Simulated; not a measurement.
## Preparing MgF2 (P4_2/mnm) as a host crystal

Aim: the runs on the perfect crystal MgF2 (P4_2/mnm) that a defect calculation needs first.

Method: plane-wave PAW DFT, PBEsol; single point of the host's primitive cell on a dense mesh, in the first sound run; inputs show where later runs differ.

The structure was built from a prototype and need not be the compound's stable phase.

## 1. The starting structure

The structure is tetragonal, space group P4_2/mnm (No. 136). Conventional cell: a = 4.639 Å, b = 4.639 Å, c = 3.062 Å, α = 90.00°, β = 90.00°, γ = 90.00°. Nearest to Mg lie 6 F at 1.99 to 2.00 Å. Nearest to F lie 3 Mg at 1.99 to 2.00 Å. Farther neighbours and most contacts between anions are not listed.

## 2. Primitive cell on a dense mesh

A dense mesh gives the host's converged energy, against which the supercell's sampling is tested.

Contents of dense/input.yaml:

```yaml
crystal:
  lattice:
    - [4.6385155, 0.0, 0.0]
    - [0.0, 4.6385155, 0.0]
    - [0.0, 0.0, 3.0623508]
  atoms:
    - { symbol: Mg, position: [0.0, 0.0, 0.0] }
    - { symbol: Mg, position: [0.5, 0.5, 0.5] }
    - { symbol: F, position: [0.3033804, 0.3033804, 0.0] }
    - { symbol: F, position: [0.6966196, 0.6966196, 0.0] }
    - { symbol: F, position: [0.1966196, 0.8033804, 0.5] }
    - { symbol: F, position: [0.8033804, 0.1966196, 0.5] }
basis:
  ecutwfc: 420
  xc_grid: 2
hamiltonian:
  xc: pbesol
kpoints:
  mp_grid: { grid: [6, 6, 9] }
scf:
  occupations: { method: fermi_dirac, width: 0.01 }
  max_iter: 80
```

On the command line:

```console
> dft run input.yaml --threads 4 --pin off --max-ram 7536MiB --backend cpu --events-out ev --progress --plain --runs-dir out
```

Numbers of over 12 decimals in the logs are rounded to 6 here.

Output:

```text
Engine: dft, aarch64-unknown-linux-gnu
Pseudopotentials: kind: paw
Pseudopotential: Mg, paw, valence charge 10, recommended cutoff 420 eV (normal), Mg.paw
Pseudopotential: F, paw, valence charge 7, recommended cutoff 420 eV (normal), F.paw
Functional definition: PBEsol
  exchange = pbesol_x
  correlation = pbesol_c
Crystal: 6 atoms, lattice volume = 65.889 Å³
Basis set: ecut = 420 eV, 1259 PW (Γ), exchange–correlation on 64×64×48 points (8 copies of the dense FFT grid, shifted against one another)
Bands: 30, of which v1, the nominal top of the filled ones, is band 24 counted from 1 (23 counted from 0)
Symmetry: 16 space group operations
Space group: P42/mnm (ITA 136), of the structure as read, at distance tolerance 4.0e-5 Å
k-points: 50 of 324
Non-local potential: Mg, projectors of the file, l = 0: 3, l = 1: 2, l = 2: 1
Non-local potential: F, projectors of the file, l = 0: 2, l = 1: 2, l = 2: 1
PAW form: soft (Blöchl's): semilocal exchange-correlation on the pseudo side does not see the compensation charge
PAW frozen core: Mg, regenerated for the run's functional, and the local potential with it (the file was generated under x = pbe(κ = 0.804, μ = 0.219515), c = pbe(β = 0.066725))
PAW frozen core: F, regenerated for the run's functional, and the local potential with it (the file was generated under x = pbe(κ = 0.804, μ = 0.219515), c = pbe(β = 0.066725))
PAW one-centre angular grid: Mg, 110 points (default); XC on 64 Gauss nodes
PAW one-centre angular grid: F, 110 points (default); XC on 64 Gauss nodes
Initial density: superposition of atomic densities (neutral atoms: chi_scale 0, normalization atom), corrected by the library's trained network
Initial wavefunctions: pseudopotential atomic-orbital guess
Functional: x = pbesol(κ = 0.804, μ = 0.123457), c = pbesol(β = 0.046)
SCF iter   1: F=—  HF=-7035.918955 eV  |F-HF|=—  |Δ(HF+E_count)|=         —  Δρ=1.45e-2  dr2=8.30e-2  ethr=1.77e-3  ⟨swp⟩=6.2  Hψ=6900  notcnv=0
preconditioner: auto → Resta (q_TF=auto, 2.588 Å⁻¹)  ε∞=2.8  [insulator: Δε(μ)=6.733 eV  Ē_g=19.326 eV  σ=0.010 eV  W_gap=1.00  n_scr=18 (ndim 8)  ℏωp=25.9 eV  f_vac=0.094  D(μ)=0.00/eV (n_scr^D=0)  ε∞_Penn≈2.8]
SCF iter   2: F=—  HF=-7035.892250 eV  |F-HF|=—  |Δ(HF+E_count)|=   2.67e-2  Δρ=2.00e-3  dr2=7.93e-4  ethr=1.73e-4  ⟨swp⟩=2.1  Hψ=2784  notcnv=0  defer=90
SCF iter   3: F=—  HF=-7035.892165 eV  |F-HF|=—  |Δ(HF+E_count)|=   8.49e-5  Δρ=8.00e-4  dr2=2.51e-4  ethr=1.65e-6  ⟨swp⟩=2.0  Hψ=2702  notcnv=0  defer=40
automatic band count: iteration 3 solves 29 bands in place of 30: the levels show a gap, and the empty bands left out lie too high to hold charge; the band table lists the bands solved (type scf.n_extra_bands for more)
SCF iter   4: F=—  HF=-7035.892233 eV  |F-HF|=—  |Δ(HF+E_count)|=   6.72e-5  Δρ=2.57e-4  dr2=2.64e-5  ethr=5.22e-7  ⟨swp⟩=1.3  Hψ=1469  notcnv=0  defer=40
SCF iter   5: F=—  HF=-7035.892267 eV  |F-HF|=—  |Δ(HF+E_count)|=   3.44e-5  Δρ=3.59e-5  dr2=6.02e-7  ethr=5.49e-8  ⟨swp⟩=3.1  Hψ=3003  notcnv=0  defer=40
SCF iter   6: F=-7035.892268 eV  HF=-7035.892268 eV  |F-HF|=2.24e-9  |Δ(HF+E_count)|=   5.15e-7  Δρ=4.63e-6  dr2=1.28e-8  ethr=2.08e-10  ⟨swp⟩=3.0  Hψ=3231  notcnv=0
SCF 1 converged in 6 iterations: F = -7035.892268 eV  dr2 = 1.28e-8
  greatest PAW one-centre occupation: 1.000 electrons in one spin orbital (limit 2), on the Mg atom at site 1 (counted from 0), in its partial waves of l = 0
SCF converged after 6 iterations
Free energy (F): -7035.892268 eV
Harris-Foulkes:  -7035.892268 eV  (|F-HF|=2.24e-9)
Internal energy: -7035.892268 eV  (E = F + TS)
E sigma→0 (E₀):  -7035.892268 eV
Fermi energy:    5.703054 eV
--- Per-component energies (eV) ---
  E_band       = -822.297863
  E_kinetic    = 984.005162
  E_local      = -5319.166808  (includes V_loc(G=0)·N_el)
  E_nonlocal   = 486.675023
  E_hartree    = 1913.513870
  E_xc         = -374.660116
  E_vxc        = -483.742466  (∫ρ·V_xc dr)
  E_paw        = -1337.812745  (= ΣΔE_a)
  E_vpaw       = -317.106610  (= ΣTr[D̂ρ^β])
  E_aug_tail   = 0.008249  (compensation charges beyond the density's cutoff)
  E_ewald      = -3388.742397
  E_core_change = 0.287495  (= ΣΔE_core)
  E_smearing   = -0.000000  (= −TS)
  E_closure    = -0.000000  (closes the sum)
  Σ components = -7035.892268   (vs F -7035.892268, Δ=0.00e0)
```

Run time: 0.87 s. Hardware: 4 threads of Arm Neoverse V2, shared host; peak memory 0.36 GiB.

Reading the cycles: dr2 is the Hartree energy of the density residual (eV), the measure of convergence; HF is the Harris–Foulkes estimate of the energy, which meets the free energy F at convergence.

## 3. Self-consistent run

This step: plane-wave PAW DFT, PBEsol; single point of the defect-free supercell, a test of its k-points.

System of this step: MgF2 (P4_2/mnm). The structure is tetragonal, space group P4_2/mnm (No. 136). The conventional cell has a = 4.639 Å, b = 4.639 Å, c = 3.062 Å, α = 90.00°, β = 90.00°, γ = 90.00°. Nearest to Mg lie 6 F at 1.99 to 2.00 Å. F has 3 Mg at 1.99 to 2.00 Å nearest. Farther neighbours and most contacts between anions are not listed.

Contents of pristine.sampling/input.yaml:

```yaml
crystal:
  lattice:
    - [4.6385155, 4.6385155, 0.0]
    - [-4.6385155, 4.6385155, 0.0]
    - [0.0, 0.0, 6.1247016]
  atoms:
    - { symbol: Mg, position: [0.0, 0.0, 0.0] }
    - { symbol: Mg, position: [0.5, 0.5, 0.0] }
    - { symbol: Mg, position: [0.0, 0.5, 0.25] }
    - { symbol: Mg, position: [0.5, 0.0, 0.25] }
    - { symbol: F, position: [0.3033804, 0.0, 0.0] }
    - { symbol: F, position: [0.8033804, 0.5, 0.0] }
    - { symbol: F, position: [0.1966196, 0.5, 0.0] }
    - { symbol: F, position: [0.6966196, 0.0, 0.0] }
    - { symbol: F, position: [0.0, 0.8033804, 0.25] }
    - { symbol: F, position: [0.5, 0.3033804, 0.25] }
    - { symbol: F, position: [0.0, 0.1966196, 0.25] }
    - { symbol: F, position: [0.5, 0.6966196, 0.25] }
    - { symbol: Mg, position: [0.0, 0.0, 0.5] }
    - { symbol: Mg, position: [0.5, 0.5, 0.5] }
    - { symbol: Mg, position: [0.0, 0.5, 0.75] }
    - { symbol: Mg, position: [0.5, 0.0, 0.75] }
    - { symbol: F, position: [0.3033804, 0.0, 0.5] }
    - { symbol: F, position: [0.8033804, 0.5, 0.5] }
    - { symbol: F, position: [0.1966196, 0.5, 0.5] }
    - { symbol: F, position: [0.6966196, 0.0, 0.5] }
    - { symbol: F, position: [0.0, 0.8033804, 0.75] }
    - { symbol: F, position: [0.5, 0.3033804, 0.75] }
    - { symbol: F, position: [0.0, 0.1966196, 0.75] }
    - { symbol: F, position: [0.5, 0.6966196, 0.75] }
basis:
  ecutwfc: 420
  xc_grid: 2
hamiltonian:
  xc: pbesol
kpoints:
  mp_grid: { grid: [1, 1, 1] }
scf:
  occupations: { method: fermi_dirac, width: 0.01 }
  max_iter: 80
```

Output:

```text
[...]
Crystal: 24 atoms, lattice volume = 263.556 Å³
Basis set: ecut = 420 eV, 5145 PW (Γ), exchange–correlation on 90×90×90 points (8 copies of the dense FFT grid, shifted against one another)
Bands: 120, of which v1, the nominal top of the filled ones, is band 96 counted from 1 (95 counted from 0)
Symmetry: 64 space group operations
[...]
k-points: 1
[...]
SCF iter   1: F=—  HF=-28142.828462 eV  |F-HF|=—  |Δ(HF+E_count)|=         —  Δρ=1.21e-2  dr2=2.15e-1  ethr=1.77e-3  ⟨swp⟩=6.0  Hψ=505  notcnv=0  defer=2
[...]
SCF iter   6: F=-28142.760126 eV  HF=-28142.760126 eV  |F-HF|=5.07e-8  |Δ(HF+E_count)|=   2.98e-6  Δρ=4.90e-6  dr2=8.39e-8  ethr=1.37e-10  ⟨swp⟩=2.0  Hψ=358  notcnv=0
SCF 1 converged in 6 iterations: F = -28142.760126 eV  dr2 = 8.39e-8
[...]
SCF converged after 6 iterations
Free energy (F): -28142.760126 eV
[...]
Internal energy: -28142.760126 eV  (E = F + TS)
E sigma→0 (E₀):  -28142.760126 eV
Fermi energy:    5.739036 eV
[...]
```

It took 1.1 s on 4 threads; peak memory 0.36 GiB; 2.6 s of CPU time.

This step gave:

* energy over dense mesh: 0.03371 eV/atom

## 4. Defect free supercell relaxed from its symmetric sites

This cell, the one that will hold the defects, is built from the relaxed host. Its coarser k-points can move the atoms a little, so it is relaxed from the symmetric sites, as the reference for the test of stability.

This step: plane-wave PAW DFT, PBEsol; relaxation of the defect-free supercell from its symmetric sites.

pristine.symmetric/input.yaml, as its differences from pristine.sampling/input.yaml of step 3:

```diff
@@ -40 +40,12 @@
   max_iter: 80
+output:
+  forces: true
+relax:
+  f_tol: 0.01
+  max_steps: 60
+  escape_saddle: false
+checkpoint:
+  write: "../pristine.symmetric.run"
+  compress: false
+  write_wavefunctions: false
+  write_every: 100000
```

Output:

```text
[... repeated set-up lines and file paths are left out, and long positions are rounded to six places ...]
[...]
Crystal: 24 atoms, lattice volume = 263.556 Å³
Basis set: ecut = 420 eV, 5145 PW (Γ), exchange–correlation on 90×90×90 points (8 copies of the dense FFT grid, shifted against one another)
Bands: 120, of which v1, the nominal top of the filled ones, is band 96 counted from 1 (95 counted from 0)
[... 1 set-up line as in the run before ...]
[...]
k-points: 1
[...]
SCF iter   1: F=—  HF=-28142.828462 eV  |F-HF|=—  |Δ(HF+E_count)|=         —  Δρ=1.21e-2  dr2=2.15e-1  ethr=1.77e-3  ⟨swp⟩=6.0  Hψ=505  notcnv=0  defer=2
[...]
SCF iter   6: F=-28142.760126 eV  HF=-28142.760126 eV  |F-HF|=5.06e-8  |Δ(HF+E_count)|=   2.98e-6  Δρ=4.90e-6  dr2=8.43e-8  ethr=1.30e-9  ⟨swp⟩=4.0  Hψ=376  notcnv=0
SCF 1 converged in 6 iterations: F = -28142.760126 eV  dr2 = 8.43e-8
[...]
relax step   1: F+E_penalty+E_count = -28142.76012578 eV  Δ(F+E_penalty+E_count) = +0.000e0 eV  max|allowed force component| = 2.173e-2 eV/Å  Δτ_max = 0.0000 Å  (6 SCF iters, dr2 threshold 2.50e-6 eV, accepted)
[... the SCF cycles and remarks between the steps are left out from here to the last step ...]
relax step   2: F+E_penalty+E_count = -28142.76043531 eV  Δ(F+E_penalty+E_count) = -3.095e-4 eV  max|allowed force component| = 1.607e-2 eV/Å  Δτ_max = 0.0007 Å  (3 SCF iters, accepted)
SCF iter   1: F=—  HF=-28142.760779 eV  |F-HF|=—  |Δ(HF+E_count)|=         —  Δρ=2.73e-4  dr2=4.59e-5  ethr=2.46e-7  ⟨swp⟩=5.0  Hψ=237  notcnv=0  defer=15
[...]
SCF iter   4: F=-28142.760809 eV  HF=-28142.760809 eV  |F-HF|=1.97e-8  |Δ(HF+E_count)|=   1.99e-7  Δρ=8.16e-6  dr2=4.95e-8  ethr=5.21e-11  ⟨swp⟩=3.0  Hψ=425  notcnv=0
SCF 3 converged in 4 iterations: F = -28142.760809 eV  dr2 = 4.95e-8
relax step   3: F+E_penalty+E_count = -28142.76080852 eV  Δ(F+E_penalty+E_count) = -3.732e-4 eV  max|allowed force component| = 5.089e-6 eV/Å  Δτ_max = 0.0021 Å  (4 SCF iters, accepted)
SCF converged after 4 iterations
Free energy (F): -28142.760809 eV
[...]
Internal energy: -28142.760809 eV  (E = F + TS)
E sigma→0 (E₀):  -28142.760809 eV
Fermi energy:    5.738607 eV
[...]
--- Relaxed structure (3 steps of the walk, 3 accepted, 0 SCFs on fresh bases) ---
  F+E_penalty+E_count = -28142.76080852 eV   max|allowed force component| = 5.089e-6 eV/Å
  atoms:
    - { symbol: Mg, position: [0, 0, 0] }
    - { symbol: Mg, position: [0.5, 0.5, 0] }
    - { symbol: Mg, position: [0.0, 0.5, 0.250000] }
    - { symbol: Mg, position: [0.5, 0.0, 0.250000] }
    - { symbol: F, position: [0.303804, 0.0, 0] }
    - { symbol: F, position: [0.803804, 0.5, 0] }
    - { symbol: F, position: [0.196196, 0.500000, 0] }
    - { symbol: F, position: [0.696196, 0.0, 0] }
    - { symbol: F, position: [0.0, 0.803804, 0.250000] }
    - { symbol: F, position: [0.5, 0.303804, 0.250000] }
    - { symbol: F, position: [0.0, 0.196196, 0.250000] }
    - { symbol: F, position: [0.500000, 0.696196, 0.250000] }
    - { symbol: Mg, position: [0, 0, 0.500000] }
    - { symbol: Mg, position: [0.5, 0.5, 0.500000] }
    - { symbol: Mg, position: [0.0, 0.5, 0.750000] }
    - { symbol: Mg, position: [0.5, 0.0, 0.750000] }
    - { symbol: F, position: [0.303804, 0.0, 0.500000] }
    - { symbol: F, position: [0.803804, 0.5, 0.500000] }
    - { symbol: F, position: [0.196196, 0.500000, 0.500000] }
    - { symbol: F, position: [0.696196, 0.0, 0.500000] }
    - { symbol: F, position: [0.0, 0.803804, 0.750000] }
    - { symbol: F, position: [0.5, 0.303804, 0.750000] }
    - { symbol: F, position: [0.0, 0.196196, 0.750000] }
    - { symbol: F, position: [0.500000, 0.696196, 0.750000] }
```

Run time: 2 s. Hardware: 4 threads; peak memory 0.38 GiB.

No atom moved by 0.005 Å in the relaxation.

## 5. Defect free supercell relaxed from displaced atoms

This step: plane-wave PAW DFT, PBEsol; relaxation of the defect-free supercell from random displacements, a test of the host's stability.

pristine.rattled/input.yaml, as its differences from pristine.symmetric/input.yaml of step 4:

```diff
@@ -44,6 +44,6 @@
   f_tol: 0.01
-  max_steps: 60
-  escape_saddle: false
+  max_steps: 120
+  random_displacement: { amplitude: 0.08, seed: 57 }
 checkpoint:
-  write: "../pristine.symmetric.run"
+  write: "../pristine.rattled.run"
   compress: false
```

Output:

```text
[...]
Crystal: 24 atoms, lattice volume = 263.556 Å³
Basis set: ecut = 420 eV, 5145 PW (Γ), exchange–correlation on 90×90×90 points (8 copies of the dense FFT grid, shifted against one another)
Bands: 120, of which v1, the nominal top of the filled ones, is band 96 counted from 1 (95 counted from 0)
Symmetry: 1 space group operations
k-points: 1
[...]
SCF iter   1: F=—  HF=-28142.178475 eV  |F-HF|=—  |Δ(HF+E_count)|=         —  Δρ=1.21e-2  dr2=2.13e-1  ethr=1.77e-3  ⟨swp⟩=6.0  Hψ=510  notcnv=0  defer=1
[...]
SCF iter   6: F=-28142.111192 eV  HF=-28142.111192 eV  |F-HF|=1.12e-7  |Δ(HF+E_count)|=   2.54e-6  Δρ=1.94e-5  dr2=9.66e-7  ethr=1.30e-9  ⟨swp⟩=4.0  Hψ=380  notcnv=0
SCF 1 converged in 6 iterations: F = -28142.111192 eV  dr2 = 9.66e-7
[...]
relax step   1: F+E_penalty+E_count = -28142.11119163 eV  Δ(F+E_penalty+E_count) = +0.000e0 eV  max|allowed force component| = 1.241e0 eV/Å  Δτ_max = 0.0000 Å  (6 SCF iters, dr2 threshold 2.50e-6 eV, accepted)
[...]
relax step   2: F+E_penalty+E_count = -28142.45843265 eV  Δ(F+E_penalty+E_count) = -3.472e-1 eV  max|allowed force component| = 8.180e-1 eV/Å  Δτ_max = 0.0480 Å  (5 SCF iters, dr2 threshold 9.62e-5 eV, accepted)
relax step   3: F+E_penalty+E_count = -28142.76063380 eV  Δ(F+E_penalty+E_count) = -3.022e-1 eV  max|allowed force component| = 1.454e-2 eV/Å  Δτ_max = 0.0815 Å  (6 SCF iters, dr2 threshold 4.18e-5 eV, accepted)
relax step   4: F+E_penalty+E_count = -28142.76063508 eV  Δ(F+E_penalty+E_count) = -1.280e-6 eV  max|allowed force component| = 1.415e-2 eV/Å  Δτ_max = 0.0000 Å  (4 SCF iters, accepted)
SCF iter   1: F=—  HF=-28142.760949 eV  |F-HF|=—  |Δ(HF+E_count)|=         —  Δρ=7.51e-4  dr2=6.28e-4  ethr=5.51e-6  ⟨swp⟩=6.0  Hψ=218  notcnv=0  defer=15
[...]
SCF iter   6: F=-28142.760807 eV  HF=-28142.760807 eV  |F-HF|=1.62e-8  |Δ(HF+E_count)|=   4.38e-8  Δρ=3.70e-6  dr2=2.20e-8  ethr=5.21e-11  ⟨swp⟩=4.0  Hψ=366  notcnv=0
SCF 5 converged in 6 iterations: F = -28142.760807 eV  dr2 = 2.20e-8
relax step   5: F+E_penalty+E_count = -28142.76080699 eV  Δ(F+E_penalty+E_count) = -1.719e-4 eV  max|allowed force component| = 5.685e-4 eV/Å  Δτ_max = 0.0052 Å  (6 SCF iters, accepted)
SCF converged after 6 iterations
Free energy (F): -28142.760807 eV
[...]
Internal energy: -28142.760807 eV  (E = F + TS)
E sigma→0 (E₀):  -28142.760807 eV
Fermi energy:    5.738621 eV
[...]
--- Forces (eV/Å), atoms counted from 1 ---
  atom   1  Mg    -0.00026895     0.00014909    -0.00003217
  atom   2  Mg     0.00042647    -0.00011078     0.00005245
  atom   3  Mg     0.00016590     0.00019232     0.00007378
  atom   4  Mg    -0.00017339    -0.00017115     0.00021097
  atom   5  F     -0.00031193     0.00032880    -0.00001441
  atom   6  F      0.00014134    -0.00000497    -0.00010952
  atom   7  F      0.00030062    -0.00021445     0.00000365
  atom   8  F     -0.00029218     0.00003188     0.00003912
  atom   9  F     -0.00000255     0.00011939    -0.00030939
  atom  10  F      0.00015849     0.00015199     0.00013075
  atom  11  F     -0.00009032    -0.00008774     0.00015259
  atom  12  F     -0.00011316    -0.00017517    -0.00015484
  atom  13  Mg     0.00015391    -0.00027312    -0.00002239
  atom  14  Mg    -0.00009127     0.00028346     0.00003245
  atom  15  Mg     0.00011322     0.00008233    -0.00003282
  atom  16  Mg     0.00005997    -0.00004842     0.00023247
  atom  17  F      0.00011488    -0.00025027     0.00006830
  atom  18  F     -0.00017904     0.00056867    -0.00006578
  atom  19  F      0.00000450     0.00007925    -0.00008608
  atom  20  F      0.00015900    -0.00041293     0.00000201
  atom  21  F     -0.00002125     0.00007409     0.00009596
  atom  22  F      0.00001751     0.00003988    -0.00031418
  atom  23  F     -0.00010857    -0.00011897    -0.00027311
  atom  24  F     -0.00015587    -0.00022854     0.00033141
  max |Σ_I F_I| component: 1.12e-5 eV/Å
--- Relaxed structure (5 steps of the walk, 5 accepted, 0 SCFs on fresh bases) ---
  F+E_penalty+E_count = -28142.76080699 eV   max|allowed force component| = 5.685e-4 eV/Å
  atoms:
    - { symbol: Mg, position: [0.001708, -0.000233, 0.003968] }
    - { symbol: Mg, position: [0.501668, 0.499875, 0.003960] }
    - { symbol: Mg, position: [0.001666, 0.499815, 0.253967] }
    - { symbol: Mg, position: [0.501713, -0.000177, 0.253952] }
    - { symbol: F, position: [0.305508, -0.000296, 0.003959] }
    - { symbol: F, position: [0.805474, 0.499829, 0.003969] }
    - { symbol: F, position: [0.197868, 0.499929, 0.003967] }
    - { symbol: F, position: [0.697904, -0.000197, 0.003954] }
    - { symbol: F, position: [0.001646, 0.803618, 0.254014] }
    - { symbol: F, position: [0.501627, 0.303627, 0.253916] }
    - { symbol: F, position: [0.001742, 0.196013, 0.253923] }
    - { symbol: F, position: [0.501738, 0.696020, 0.254004] }
    - { symbol: Mg, position: [0.001709, -0.000134, 0.503968] }
    - { symbol: Mg, position: [0.501668, 0.499773, 0.503960] }
    - { symbol: Mg, position: [0.001668, 0.499816, 0.753968] }
    - { symbol: Mg, position: [0.501703, -0.000175, 0.753952] }
    - { symbol: F, position: [0.305510, -0.000158, 0.503953] }
    - { symbol: F, position: [0.805472, 0.499697, 0.503969] }
    - { symbol: F, position: [0.197867, 0.499812, 0.503968] }
    - { symbol: F, position: [0.697904, -6.614795381298944e-5, 0.503958] }
    - { symbol: F, position: [0.001652, 0.803619, 0.753924] }
    - { symbol: F, position: [0.501635, 0.303627, 0.754009] }
    - { symbol: F, position: [0.001749, 0.196013, 0.754013] }
    - { symbol: F, position: [0.501738, 0.696021, 0.753911] }
```

Wall time 3 s (4 threads); peak memory 0.38 GiB; 10 s of CPU time.

Step by step:

```
step  energy less that of the first step (eV)  largest force component (eV/Å)
   1                                   0.0000                          1.2405
   2                                  -0.3472                          0.8180
   3                                  -0.6494                          0.0145
   4                                  -0.6494                          0.0142
   5                                  -0.6496                          0.0006
```

The relaxation ends 27 meV an atom lower than the displaced start, with a largest force component of 5.7e-4 eV/Å.

## 6. Summary of results

| Property | Result |
| --- | --- |
| supercell relaxed in its symmetry less the displaced and relaxed one | 0.000 eV |
| energy an atom at the zone centre alone less that on the dense mesh | 0.034 eV |

**Reading.** Step 5: The energy fell by 0.650 eV from the randomly displaced start; the atoms end within 0.005 Å of the sites as typed, once the mean shift is taken out. The displaced cell ends within 0.01 eV of the symmetric one relaxed in its symmetry, so no lower structure shows in this supercell. All at zero temperature.

[Logs are printed without paths, hosts, clocks, repeated set-up lines and the standing remarks that a program may print on its own settings, such as how far it seeks lower states.]

[Hosts, paths, dates, database ids (printed as entryN), source tags and the programs' standing remarks are cut or masked in the printed files.]

[Runs of the host that timed out are not shown.]

[For some hosts the program warned that the k-mesh of the response run may be too coarse for force constants and the static dielectric constant; such warnings are not always shown.]
